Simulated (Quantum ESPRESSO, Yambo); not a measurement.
# Excitons of InS (GaSe-type monolayer): kernels and approximations, part 5 of 5

Aim: follow the lowest exciton of InS (GaSe-type monolayer) as the mesh is refined.

Quantum ESPRESSO 7.5 and Yambo 5.3.0; PBE and many-body steps on it, plane waves. Known limits of the many-body steps: not at the basis limit; no spin-orbit coupling; bindings not settled in the k mesh.

So far. Step 25 (Empty states on the mesh, 21×21×1 mesh, 57 bands): On this mesh the gap is 1.642 eV. Step 27 (k mesh (21×21×1)): The lowest state lies at 2.701 eV, 0.655 eV under the direct gap.

## 28. Triplet (no exchange term)

Level of this step: Bethe-Salpeter equation on PBE with a scissors shift, plane waves, norm-conserving pseudopotentials (Yambo).

bse13.in

```
optics
bss
bse
em1s
dipoles
rim_cut
rim_w
RandQpts= 3000000
RandGvec= 100 RL
CUTGeo= "slab z"
RandGvecW= 9 RL
Chimod= "HARTREE"
BSKmod= "SEX"
BSEmod= "resonant"
BSSmod= "d"
BSENGexx= 1 RL
BSENGBlk= 4 Ry
% BSEQptR
 1 | 1 |
%
% BSEBands
 25 | 29 |
%
% BEnRange
 0 | 6 | eV
%
% BDmRange
 0.05 | 0.05 | eV
%
BEnSteps= 121
% BLongDir
 1 | 0 | 0 |
%
% BndsRnXs
 9 | 57 |
%
NGsBlkXs= 4 Ry
% LongDrXs
 1 | 1 | 0 |
%
% KfnQP_E
 1.628 | 1.0 | 1.0 |
%
WRbsWF
FFTGvecs= 36 Ry
```

Command:

```bash
> OMP_NUM_THREADS=2 mpirun -n 4 yambo -F bse13.in -J bse13,bse12_W -C bse13 > bse13.log
```

Log:

```text
 Yambo, version 5.3.0

 [02] CORE Variables Setup
 =========================

  [... cell, symmetries and grids as in the set-up ...]

  [02.05] Energies & Occupations
  ==============================

  [X] === General ===
  [X] Electronic Temperature                        :  0.000000  0.000000 [eV K]
  [X] Bosonic    Temperature                        :  0.000000  0.000000 [eV K]
  [X] Finite Temperature mode                       : no
  [X] El. density                                   :  0.21304E+24 [cm-3]
[...]
[07] Dipoles
 ============

  [07.01] Setup: observables and procedures
  =========================================

  [WARNING] [r,Vnl^pseudo] included in position and velocity dipoles.

  [WARNING] In case H contains other non local terms, these are neglected

 [08] Static Dielectric Matrix
 =============================

    [09.01.05.03] Main kernel loop
    ==============================

    [09.01.05.04] Wave-Function Phases
    ==================================

    [BSE] WF phases found       :  94.72222 [o/o]

   [09.01.06] BSE solver(s) @q1
   ============================

   [09.01.07] Diago Solver @q1
   ===========================

 [12] Game Over & Game summary
```

The lowest triplet lies at 2.453 eV; without spin-orbit coupling triplets are dark, so no spectrum is read.

## 29. Spectrum in a wider window

bse14.in

```
optics
bss
bse
em1s
dipoles
rim_cut
rim_w
RandQpts= 3000000
RandGvec= 100 RL
CUTGeo= "slab z"
RandGvecW= 9 RL
Chimod= "HARTREE"
BSKmod= "SEX"
BSEmod= "resonant"
BSSmod= "h"
BSENGexx= 20 Ry
BSENGBlk= 4 Ry
% BSEQptR
 1 | 1 |
%
% BSEBands
 22 | 32 |
%
% BEnRange
 0 | 8 | eV
%
% BDmRange
 0.1 | 0.1 | eV
%
BEnSteps= 161
% BLongDir
 1 | 0 | 0 |
%
% BndsRnXs
 9 | 57 |
%
NGsBlkXs= 4 Ry
% LongDrXs
 1 | 1 | 0 |
%
% KfnQP_E
 1.628 | 1.0 | 1.0 |
%
BSHayTrs= -0.02
FFTGvecs= 36 Ry
```

Command:

```bash
> OMP_NUM_THREADS=2 mpirun -n 4 yambo -F bse14.in -J bse14,bse12_W -C bse14 > bse14.log
```

Log:

```text
 Yambo, version 5.3.0

 [02] CORE Variables Setup
 =========================

  [... cell, symmetries and grids as in the set-up ...]

  [02.05] Energies & Occupations
  ==============================

  [X] === General ===
  [X] Electronic Temperature                        :  0.000000  0.000000 [eV K]
  [X] Bosonic    Temperature                        :  0.000000  0.000000 [eV K]
  [X] Finite Temperature mode                       : no
  [X] El. density                                   :  0.21304E+24 [cm-3]
[...]
[08] Static Dielectric Matrix
 =============================

    [09.01.05.03] Main kernel loop
    ==============================

    [09.01.05.04] Wave-Function Phases
    ==================================

    [BSE] WF phases found       :  94.44444 [o/o]

   [09.01.06] BSE solver(s) @q1
   ============================

   [09.01.07] Haydock Solver in the optics basis @q1 using the hermitian scheme
   ============================================================================

   Accuracy (requested)      : -0.020000 [o/o]
   Accuracy (reached)        :  0.017472 [o/o]
   Iterations                :   94

 [12] Game Over & Game summary
```

This step gave:

```yaml
transitions_in_the_window: 13230
direct_gap_of_the_transition_levels: 3.356 eV
```

## 30. The runs together

| run | mesh | transitions | broadening (eV) | direct gap (eV) | lowest state (eV) | binding (eV) | tallest peak (eV) | height |
| --- | --- | --- | --- | --- | --- | --- | --- | --- |
| excitons | 6×6×1 | 360 | 0.05 | 3.356 | 2.478 | 0.878 | 4.75 | 42.7 |
| triplet (no exchange term) | 6×6×1 | 360 | 0.05 | 3.356 | 2.320 | 1.036 | - | - |
| k mesh (9×9×1) | 9×9×1 | 810 | 0.05 | 3.356 | 2.597 | 0.759 | 4.85 | 35.2 |
| triplet (no exchange term) | 9×9×1 | 810 | 0.05 | 3.356 | 2.418 | 0.938 | - | - |
| k mesh (12×12×1) | 12×12×1 | 1440 | 0.05 | 3.356 | 2.664 | 0.692 | 4.75 | 47.4 |
| triplet (no exchange term) | 12×12×1 | 1440 | 0.05 | 3.356 | 2.444 | 0.912 | - | - |
| k mesh (15×15×1) | 15×15×1 | 2250 | 0.05 | 3.356 | 2.688 | 0.668 | 4.85 | 43.0 |
| triplet (no exchange term) | 15×15×1 | 2250 | 0.05 | 3.356 | 2.450 | 0.906 | - | - |
| k mesh (18×18×1) | 18×18×1 | 1944 | 0.05 | 3.356 | 2.700 | 0.656 | 3.60 | 22.5 |
| triplet (no exchange term) | 18×18×1 | 1944 | 0.05 | 3.356 | 2.454 | 0.902 | - | - |
| k mesh (21×21×1) | 21×21×1 | 2646 | 0.05 | 3.356 | 2.701 | 0.655 | 4.90 | 26.8 |
| triplet (no exchange term) | 21×21×1 | 2646 | 0.05 | 3.356 | 2.453 | 0.903 | - | - |
| spectrum in a wider window | 21×21×1 | 13230 | 0.1 | 3.356 | - | - | 4.80 | 34.2 |

## 31. Results

```json
{
 "excitons": "lowest state 2.478 eV (not settled in the k mesh)",
 "triplet (no exchange term)": "lowest state 2.454 eV (not settled in the k mesh)",
 "k mesh (9×9×1)": "lowest state 2.597 eV (not settled in the k mesh)",
 "k mesh (12×12×1)": "lowest state 2.664 eV (not settled in the k mesh)",
 "k mesh (15×15×1)": "lowest state 2.688 eV (not settled in the k mesh)",
 "k mesh (18×18×1)": "lowest state 2.700 eV (not settled in the k mesh)"
}
```

What this shows: On the 6×6×1 mesh the lowest exciton lies at 2.478 eV, 0.878 eV below the direct gap. That state is dark or weak; the first strong one lies at 3.081 eV. Bindings below are those of the lowest state. The binding falls with the mesh: 0.66 eV on 18×18×1 and 0.66 eV on 21×21×1. A line in one over the number of k points through the two densest ends at 0.65 eV, a rough limit. Triplet (no exchange term), against «excitons (6×6×1)»: the lowest state moves by −0.158 eV (keys changed: BSENGexx). Triplets are dark. k mesh (9×9×1), against «excitons (6×6×1)»: the lowest state moves by +0.119 eV. Triplet (no exchange term), against «k mesh (9×9×1)»: the lowest state moves by −0.178 eV (keys changed: BSENGexx). Triplets are dark. k mesh (12×12×1), against «k mesh (9×9×1)»: the lowest state moves by +0.067 eV. Triplet (no exchange term), against «k mesh (12×12×1)»: the lowest state moves by −0.220 eV (keys changed: BSENGexx). Triplets are dark. k mesh (15×15×1), against «k mesh (12×12×1)»: the lowest state moves by +0.024 eV. Triplet (no exchange term), against «k mesh (15×15×1)»: the lowest state moves by −0.238 eV (keys changed: BSENGexx). Triplets are dark. k mesh (18×18×1), against «k mesh (15×15×1)»: the lowest state moves by +0.012 eV (keys changed: BSEBands, the mesh and the band window). Triplet (no exchange term), against «k mesh (18×18×1)»: the lowest state moves by −0.246 eV (keys changed: BSENGexx). Triplets are dark. A rigid shift treats all transitions alike. In the G0W0 table the openings from the upper filled bands to the empty bands at the same k run from +1.51 to +1.75 eV (median +1.64), where the shift is +1.63 eV, so peaks stand off by such differences. Lines within a few meV of each other can be one level split by numerical noise, or distinct levels. Screening is static and electronic alone, and only transitions inside the band window count. The many-body steps are scalar-relativistic: spin-orbit coupling is not in them.

[Paths, hosts, dates, memory and timing lines, banners, echoed tables and standing remarks are left out of the program output.]

[Logs are printed without paths, hosts, clocks, repeated set-up lines and the standing remarks that a program may print on its own settings, such as how far it seeks lower states.]

[Runs of the session that timed out or met a known fault of the program may be left out.]

[Hosts, paths, dates, database ids (printed as entryN), source tags and the programs' standing remarks are cut or masked in the printed files.]
